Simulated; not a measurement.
# Changing one interface of NiSi2/Si/NiSi2, part 3 of 7

The clean NiSi2/Si/NiSi2 junction against two with a changed interface. Both electrodes are NiSi2 fluorite(111) turned by 180 degrees (type B); the barrier is Si diamond(111) (whole bilayers). In the first transport cell, after relaxation, the nearest pair of electrode and barrier is Si–Si at 2.37 Å, along the normal, at the lower face and Si–Si at 2.37 Å, along the normal, at the upper one. Added layers are forced onto the same net, whatever their own spacing. All share a net of side 3.854 Å, which strains the lower electrode by +0.4 % and the barrier by -0.4 %, against typed lattice constants near PBE's. The first steps treat the bulk electrodes alone.

PBE DFT, plane waves, PAW files (the session's first sound run).

So far. Step 3 (Relaxing the interfaces, 14 atoms): The largest force component on a free atom ends at 0.036 eV/Å. The work functions of the outer faces are 5.37 and 5.37 eV.

## Step 4: T(E) of the junction, inserted clean, atomic planes in the barrier 6

This step: PBE DFT, plane waves, PAW files; ballistic transmission by layer matching between semi-infinite leads.

System of this step: NiSi2/Si/NiSi2. The cell holds 56 atoms: 40 Si and 16 Ni. Cell: a = 3.854 Å, b = 3.854 Å, c = 76.517 Å, α = 90.0°, β = 90.0°, γ = 120.0°. Regions: left electrode, 25 atoms (17 Si and 8 Ni); barrier, 6 atoms (6 Si); right electrode, 25 atoms (17 Si and 8 Ni). Vacuum lies along c.

The relaxed core is set between ideal electrode layers (this cell holds 6 atomic planes between the electrodes; where that differs from the relaxed slab, whole periods were copied in or cut out without a new relaxation), which the solver continues as semi-infinite leads. A wide energy window on a coarse mesh (12×12) shows where the Fermi level lies against the barrier's bands; the projected density of states shows how far the metals' states reach in.

input.yaml reads:

```yaml
crystal:
  lattice:
    - [3.854, 0.0, 0.0]
    - [-1.927, 3.3376619062, 0.0]
    - [0.0, 0.0, 76.5171512243]
  atoms:
    - { symbol: Si, position: [0.0, 0.0, 0.0914827576] }
    - { symbol: Si, position: [0.33333333, 0.66666667, 0.1119476879] }
    - { symbol: Ni, position: [0.0, 0.0, 0.1223286877] }
    - { symbol: Si, position: [0.66666667, 0.33333333, 0.1327096875] }
    - { symbol: Si, position: [0.0, 0.0, 0.1531746178] }
    - { symbol: Ni, position: [0.66666667, 0.33333333, 0.1635556176] }
    - { symbol: Si, position: [0.33333333, 0.66666667, 0.1739366173] }
    - { symbol: Si, position: [0.66666667, 0.33333333, 0.1944015476] }
    - { symbol: Ni, position: [0.33333333, 0.66666667, 0.2047825474] }
    - { symbol: Si, position: [0.0, 0.0, 0.2151635472] }
    - { symbol: Si, position: [0.33333333, 0.66666667, 0.2356284775] }
    - { symbol: Ni, position: [0.0, 0.0, 0.2460094773] }
    - { symbol: Si, position: [0.66666667, 0.33333333, 0.256390477] }
    - { symbol: Si, position: [0.0, 0.0, 0.2768554074] }
    - { symbol: Ni, position: [0.66666667, 0.33333333, 0.2872364071] }
    - { symbol: Si, position: [0.33333333, 0.66666667, 0.2976174069] }
    - { symbol: Si, position: [0.66666667, 0.33333333, 0.3180823372] }
    - { symbol: Ni, position: [0.33333333, 0.66666667, 0.328463337] }
    - { symbol: Si, position: [0.0, 0.0, 0.3388443367] }
    - { symbol: Si, position: [0.33333333, 0.66666667, 0.3593092671] }
    - { symbol: Ni, position: [0.0, 0.0, 0.3696902668] }
    - { symbol: Si, position: [0.66666667, 0.33333333, 0.3800712666] }
    - { symbol: Si, position: [0.0, 0.0, 0.4005361969] }
    - { symbol: Ni, position: [0.66666667, 0.33333333, 0.4109171967] }
    - { symbol: Si, position: [0.33333333, 0.66666667, 0.4224658186] }
    - { symbol: Si, position: [0.33333333, 0.66666667, 0.4534724807] }
    - { symbol: Si, position: [0.66666667, 0.33333333, 0.4637812213] }
    - { symbol: Si, position: [0.66666667, 0.33333333, 0.4947764174] }
    - { symbol: Si, position: [0.0, 0.0, 0.5052240513] }
    - { symbol: Si, position: [0.0, 0.0, 0.5362191547] }
    - { symbol: Si, position: [0.33333333, 0.66666667, 0.5465277605] }
    - { symbol: Si, position: [0.33333333, 0.66666667, 0.5775343644] }
    - { symbol: Ni, position: [0.0, 0.0, 0.5890828033] }
    - { symbol: Si, position: [0.66666667, 0.33333333, 0.5994638031] }
    - { symbol: Si, position: [0.0, 0.0, 0.6199287334] }
    - { symbol: Ni, position: [0.66666667, 0.33333333, 0.6303097332] }
    - { symbol: Si, position: [0.33333333, 0.66666667, 0.6406907329] }
    - { symbol: Si, position: [0.66666667, 0.33333333, 0.6611556633] }
    - { symbol: Ni, position: [0.33333333, 0.66666667, 0.671536663] }
    - { symbol: Si, position: [0.0, 0.0, 0.6819176628] }
    - { symbol: Si, position: [0.33333333, 0.66666667, 0.7023825931] }
    - { symbol: Ni, position: [0.0, 0.0, 0.7127635929] }
    - { symbol: Si, position: [0.66666667, 0.33333333, 0.7231445926] }
    - { symbol: Si, position: [0.0, 0.0, 0.743609523] }
    - { symbol: Ni, position: [0.66666667, 0.33333333, 0.7539905227] }
    - { symbol: Si, position: [0.33333333, 0.66666667, 0.7643715225] }
    - { symbol: Si, position: [0.66666667, 0.33333333, 0.7848364528] }
    - { symbol: Ni, position: [0.33333333, 0.66666667, 0.7952174526] }
    - { symbol: Si, position: [0.0, 0.0, 0.8055984524] }
    - { symbol: Si, position: [0.33333333, 0.66666667, 0.8260633827] }
    - { symbol: Ni, position: [0.0, 0.0, 0.8364443824] }
    - { symbol: Si, position: [0.66666667, 0.33333333, 0.8468253822] }
    - { symbol: Si, position: [0.0, 0.0, 0.8672903125] }
    - { symbol: Ni, position: [0.66666667, 0.33333333, 0.8776713123] }
    - { symbol: Si, position: [0.33333333, 0.66666667, 0.8880523121] }
    - { symbol: Si, position: [0.66666667, 0.33333333, 0.9085172424] }
kpoints:
  mp_grid: { grid: [8, 8, 1] }
scf:
  occupations: { method: fermi_dirac, width: 0.1 }
  max_iter: 150
hamiltonian:
  xc: pbe
output:
  transmission:
    kmesh: [12, 12]
    e_range: [-3, 3]
    de: 0.1
    leads: [[10, 13], [42, 45]]
  dos: { projected: true, e_range: [-6, 5], de: 0.05 }
  write_potential: true
  write_density: true
  volumetric_format: npy
```

On the command line:

```sh
$ dft run input.yaml --threads 8 --pin off --max-ram 24576MiB --backend cpu --events-out ev --progress --plain --runs-dir out
```

Numbers of over 12 decimals in the logs are rounded to 6 here.

Log:

```text
Warning: the atoms were moved onto the symmetric positions of the space group found under crystal.symmetry.tolerance 1.0e-5 (fractional; no operation is sought that the atoms, as they stand in a round, miss by more than twice it, and no atom is moved by as much as it), and the run uses the moved positions. Before a round's move an operation carried an atom to 3.24e-5 Å from where it should land, the largest such dist [...]
[...]
Crystal: 56 atoms, lattice volume = 984.267 Å³
Basis set: ecut = 420 eV, 19299 PW (Γ)
Bands: 280, of which v1, the nominal top of the filled ones, is band 224 counted from 1 (223 counted from 0)
Symmetry: 12 space group operations
[...]
k-points: 10 of 64
[...]
SCF iter   1: F=—  HF=-118882.076395 eV  |F-HF|=—  |Δ(HF+E_count)|=         —  Δρ=1.23e-2  dr2=1.94e1  ethr=1.77e-3  ⟨swp⟩=8.6  Hψ=13919  notcnv=0  defer=79
[...]
SCF iter  10: F=-118881.782184 eV  HF=-118881.782184 eV  |F-HF|=5.79e-8  |Δ(HF+E_count)|=   1.20e-7  Δρ=2.17e-6  dr2=7.18e-8  ethr=2.23e-11  ⟨swp⟩=17.5  Hψ=12887  notcnv=0
SCF 1 converged in 10 iterations: F = -118881.782184 eV  dr2 = 7.18e-8
[...]
transmission: 160 of 1596 steps passed
transmission: 320 of 1596 steps passed
[...]
transmission: 1596 of 1596 steps passed
WARN: The output density's exchange-correlation potential varies sharply where the density is thin. Do not read a vacuum level from v_tot or v_xc, or from such a field of the output density. On a cell that repeats whose density bears no net charge and no dipole along the vacuum's axis use v_es (v_loc + v_h of the components); under efield.dipole_correction with no amplitude use v_es + v_field, which holds any externa [...]
SCF converged after 10 iterations
Free energy (F): -118881.782184 eV
[...]
Internal energy: -118881.272071 eV  (E = F + TS)
E sigma→0 (E₀):  -118881.527127 eV
Entropy (-TS):   -0.510113 eV (-9.109 meV/atom)
Fermi energy:    8.515825 eV
[...]
--- Band table (eV; the first three rows and the last of 10) ---
  k-point 0: bands = [... 220 lower, 9.5497, 9.7269, 9.7543, 9.7543, 9.7581, 9.7581, 9.7781, 9.9062, ... 52 higher]
  k-point 1: bands = [... 220 lower, 9.1387, 9.2455, 9.2653, 9.3524, 9.3582, 9.3778, 9.3955, 9.5008, ... 52 higher]
  k-point 2: bands = [... 220 lower, 8.3394, 8.4198, 8.4415, 8.5193, 8.5541, 8.6709, 8.6826, 8.7430, ... 52 higher]
  k-point 9: bands = [... 220 lower, 6.9336, 7.2218, 7.2218, 7.6144, 7.6292, 7.9535, 7.9536, 8.9260, ... 52 higher]
--- Transmission ---
  basis      : 121 plane waves across, 84 finite elements along
  points     : 19, standing for a mesh of 12 x 12
  energies   : 61 from -3.000000 to 3.000000 eV about the Fermi level, 0.100000 eV apart; the leads are filled to 0.000000 eV, and channels, transmission and decay are at 0.000000 eV
  crystal 0  : Si2Ni1, at the sites [10, 13], period 3.1546 Å, over 25.24 Å; its Hamiltonian steps by up to 10.2 meV
    offset         : up to 0.0000 Å between an atom of the period and one for which it stands
    channels       : 1.076389e0 a spin
    conductance    : none, the energies end too early or step too widely for 300 K: set another output.transmission.e_range or a lower de, or, where they end at an eighth of basis.ecutwfc, a higher one
    slowest decay  : 0.0269 /Å at (0.3333, 0.1667)
[...]
channels       : 1.076389e0 a spin
[...]
slowest decay  : 0.0269 /Å at (0.3333, 0.1667)
  junction   : crystal 0 to crystal 1, 20.40 to 56.12 Å
    transmission   : 1.061607e-1 a spin
[...]
```

Elapsed: 3.2 min, on 8 threads of Arm Neoverse V2, shared host; peak memory 11 GiB; 22 min of CPU time.

Reading the cycles: dr2 is the Hartree energy of the density residual (eV), the measure of convergence; HF is the Harris–Foulkes estimate of the energy, which meets the free energy F at convergence.

Numbers from this step:

```yaml
free_energy: -118881.7822 eV
fermi_energy: 8.516 eV
level_to_which_the_leads_are_filled: 0 eV from the Fermi level
transmission_at_the_fermi_level_a_spin_zone_mean: 0.1062
channels_of_the_lower_lead: 1.076
channels_of_the_upper_lead: 1.076
potential_step_in_the_lower_lead: 10.2 meV
potential_step_in_the_upper_lead: 10.2 meV
```

One spin. Transmission, zone mean against energy, zero at the Fermi level:

| energy (eV) | transmission, zone mean |
| --- | --- |
| -3.00 | 0.317 |
| -2.80 | 0.578 |
| -2.70 | 0.471 |
| -2.60 | 0.613 |
| -2.50 | 0.460 |
| -2.40 | 0.551 |
| -2.20 | 0.575 |
| -2.00 | 0.580 |
| -1.90 | 0.678 |
| -1.70 | 0.483 |
| -1.50 | 0.449 |
| -1.40 | 0.277 |
| -1.20 | 0.144 |
| -1.10 | 0.224 |
| -0.90 | 0.165 |
| -0.70 | 0.129 |
| -0.60 | 0.0768 |
| -0.40 | 0.0556 |
| -0.20 | 0.0908 |
| -0.10 | 0.0977 |
| 0.00 | 0.106 |
| 0.10 | 0.0577 |
| 0.20 | 0.104 |
| 0.40 | 0.0531 |
| 0.60 | 0.0480 |
| 0.70 | 0.0534 |
| 0.90 | 0.0550 |
| 1.10 | 0.132 |
| 1.20 | 0.189 |
| 1.40 | 0.334 |
| 1.50 | 0.401 |
| 1.70 | 0.178 |
| 1.90 | 0.230 |
| 2.00 | 0.416 |
| 2.20 | 0.943 |
| 2.40 | 0.946 |
| 2.50 | 0.996 |
| 2.70 | 1.17 |
| 2.80 | 1.18 |
| 3.00 | 1.15 |

One spin. The open channels, zone mean, lower lead = upper lead by energy, zero at the Fermi level:

| energy (eV) | open channels, zone mean, lower lead = upper lead |
| --- | --- |
| -3.00 | 1.11 |
| -2.80 | 1.42 |
| -2.60 | 1.67 |
| -2.40 | 1.76 |
| -2.20 | 1.76 |
| -2.00 | 1.80 |
| -1.80 | 1.84 |
| -1.60 | 1.72 |
| -1.30 | 1.40 |
| -1.10 | 1.15 |
| -0.90 | 1.02 |
| -0.70 | 0.979 |
| -0.50 | 0.688 |
| -0.30 | 0.701 |
| -0.10 | 1.12 |
| 0.00 | 1.08 |
| 0.10 | 1.24 |
| 0.30 | 1.41 |
| 0.50 | 1.58 |
| 0.70 | 1.67 |
| 0.90 | 1.84 |
| 1.10 | 2.05 |
| 1.30 | 1.59 |
| 1.60 | 1.03 |
| 1.80 | 0.611 |
| 2.00 | 1.24 |
| 2.20 | 2.74 |
| 2.40 | 2.93 |
| 2.60 | 3.17 |
| 2.80 | 3.25 |
| 3.00 | 2.71 |

Transmission over k1 and k2. At 0.0000 eV from the Fermi level; zeros and values more than six decades under the largest are shown at that floor.

log10 of the mean of each cell; the least values stand at a floor. Values, 12 rows by 12 columns:
```
-3.4 -2.6 -2.3 -6.0 -6.0 -2.3 -2.6 -3.4 -5.2 -6.0 -6.0 -5.2
-6.0 -2.3 -1.6 -1.1 -3.8 -1.1 -1.6 -2.3 -6.0 -6.0 -6.0 -6.0
-6.0 -6.0 -1.1 -0.9 -0.9 -0.9 -0.9 -1.1 -6.0 -6.0 -6.0 -6.0
-6.0 -6.0 -3.8 -0.9 -0.5 -0.2 -0.5 -0.9 -3.8 -6.0 -6.0 -5.2
-3.4 -2.3 -1.1 -0.9 -0.2  0.0  0.0 -0.2 -0.9 -1.1 -2.3 -3.4
-3.7 -2.6 -1.6 -0.9 -0.5  0.0 -2.4  0.0 -0.5 -0.9 -1.6 -2.6
-3.4 -3.4 -2.3 -1.1 -0.9 -0.2  0.0  0.0 -0.2 -0.9 -1.1 -2.3
-6.0 -5.2 -6.0 -6.0 -3.8 -0.9 -0.5 -0.2 -0.5 -0.9 -3.8 -6.0
-6.0 -6.0 -6.0 -6.0 -6.0 -1.1 -0.9 -0.9 -0.9 -0.9 -1.1 -6.0
-6.0 -6.0 -6.0 -6.0 -6.0 -2.3 -1.6 -1.1 -3.8 -1.1 -1.6 -2.3
-3.4 -5.2 -6.0 -6.0 -5.2 -3.4 -2.6 -2.3 -6.0 -6.0 -2.3 -2.6
-3.7 -3.4 -6.0 -6.0 -6.0 -3.4 -3.7 -3.4 -6.0 -6.0 -6.0 -3.4
```
Columns: k1 (b1) from -0.5 to 0.417; rows upwards: k2 (b2) from -0.5 to 0.417.

Open channels of the lower lead over k1 and k2. At 0.0000 eV from the Fermi level.

Values, 12 rows by 12 columns:
```
1.00 1.00 1.00 0.00 0.00 1.00 1.00 1.00 1.00 0.00 0.00 1.00
0.00 1.00 1.00 2.00 1.00 2.00 1.00 1.00 0.00 0.00 0.00 0.00
0.00 0.00 2.00 3.00 2.00 2.00 3.00 2.00 0.00 0.00 0.00 0.00
0.00 0.00 1.00 2.00 3.00 1.00 3.00 2.00 1.00 0.00 0.00 1.00
1.00 1.00 2.00 2.00 1.00 2.00 2.00 1.00 2.00 2.00 1.00 1.00
1.00 1.00 1.00 3.00 3.00 2.00 2.00 2.00 3.00 3.00 1.00 1.00
1.00 1.00 1.00 2.00 2.00 1.00 2.00 2.00 1.00 2.00 2.00 1.00
0.00 1.00 0.00 0.00 1.00 2.00 3.00 1.00 3.00 2.00 1.00 0.00
0.00 0.00 0.00 0.00 0.00 2.00 3.00 2.00 2.00 3.00 2.00 0.00
0.00 0.00 0.00 0.00 0.00 1.00 1.00 2.00 1.00 2.00 1.00 1.00
1.00 1.00 0.00 0.00 1.00 1.00 1.00 1.00 0.00 0.00 1.00 1.00
1.00 1.00 0.00 0.00 0.00 1.00 1.00 1.00 0.00 0.00 0.00 1.00
```
Columns: k1 (b1) from -0.5 to 0.417; rows upwards: k2 (b2) from -0.5 to 0.417.

Projected DOS an atom over height of the atomic layer and energy from the Fermi level. Layers: Si Si Ni Si Si Ni Si Si Ni Si Si Ni Si Si Ni Si Si Ni Si Si Ni Si Si Ni Si Si Si Si Si Si Si Si Ni Si Si Ni Si Si Ni Si Si Ni Si Si Ni Si Si Ni Si Si Ni Si Si Ni Si Si; projections on atoms miss part of the total, and the computed bands can run out at the top of the range; a column is the mean of 4 neighbouring layers, the last of those left over.

Values in states/eV, 22 rows by 14 columns, each cell a mean:
```
0.11 0.08 0.07 0.09 0.08 0.08 0.11 0.11 0.08 0.08 0.09 0.07 0.08 0.11
0.30 0.26 0.24 0.28 0.27 0.26 0.32 0.32 0.26 0.27 0.28 0.24 0.26 0.30
0.37 0.36 0.31 0.34 0.34 0.30 0.46 0.46 0.30 0.34 0.34 0.31 0.36 0.37
0.42 0.42 0.31 0.39 0.40 0.38 0.57 0.57 0.38 0.40 0.39 0.31 0.42 0.42
0.45 0.46 0.38 0.42 0.45 0.39 0.56 0.56 0.39 0.45 0.42 0.38 0.46 0.45
0.41 0.46 0.49 0.54 0.50 0.37 0.58 0.58 0.37 0.50 0.54 0.49 0.46 0.41
0.50 0.31 0.24 0.25 0.22 0.26 0.41 0.41 0.26 0.22 0.25 0.24 0.31 0.50
0.47 0.37 0.33 0.37 0.43 0.36 0.26 0.26 0.36 0.43 0.37 0.33 0.37 0.47
0.35 0.41 0.41 0.45 0.42 0.33 0.15 0.15 0.33 0.42 0.45 0.41 0.41 0.35
0.36 0.32 0.32 0.31 0.31 0.23 0.11 0.11 0.23 0.31 0.31 0.32 0.32 0.36
0.28 0.18 0.24 0.22 0.21 0.23 0.17 0.17 0.23 0.21 0.22 0.24 0.18 0.28
0.29 0.19 0.19 0.19 0.21 0.43 0.36 0.36 0.43 0.21 0.19 0.19 0.19 0.29
0.63 0.39 0.32 0.31 0.31 0.55 0.46 0.46 0.55 0.31 0.31 0.32 0.39 0.63
0.79 0.48 0.57 0.50 0.50 0.93 0.61 0.61 0.93 0.50 0.50 0.57 0.48 0.79
0.67 0.59 0.89 0.63 0.60 1.64 0.58 0.58 1.64 0.60 0.63 0.89 0.59 0.67
0.95 0.81 1.31 0.76 0.78 1.90 0.59 0.59 1.90 0.78 0.76 1.31 0.81 0.95
1.44 1.56 2.92 1.57 1.56 1.83 0.60 0.60 1.83 1.56 1.57 2.92 1.56 1.44
0.78 0.73 1.16 0.75 0.75 1.01 0.57 0.57 1.01 0.75 0.75 1.16 0.73 0.78
0.73 0.70 0.96 0.71 0.73 1.02 0.36 0.36 1.02 0.73 0.71 0.96 0.70 0.73
0.68 1.09 1.36 1.06 1.06 0.90 0.24 0.24 0.90 1.06 1.06 1.36 1.09 0.68
0.35 0.55 0.62 0.56 0.55 0.37 0.18 0.18 0.37 0.55 0.56 0.62 0.55 0.35
0.28 0.34 0.33 0.36 0.33 0.26 0.24 0.24 0.26 0.33 0.36 0.33 0.34 0.28
```
Columns: height of the atomic layer (Å) from 8.77 to 67.8 (not evenly spaced); rows upwards: energy from the Fermi level (eV) from -6 to 5.

At the Fermi level the transmission is 0.11, as a zone mean for one spin on this coarse mesh. At the Fermi level the layers of this cell's barrier hold from 0.048 to 0.11 states an eV and atom. In the worse lead the potential repeats within 10 meV, which the program lets pass.

[end of part 3 of 7]

[Logs are printed without paths, hosts, clocks, repeated set-up lines and the standing remarks that a program may print on its own settings, such as how far it seeks lower states.]

[Hosts, paths, dates, database ids (printed as entryN), source tags and the programs' standing remarks are cut or masked in the printed files.]
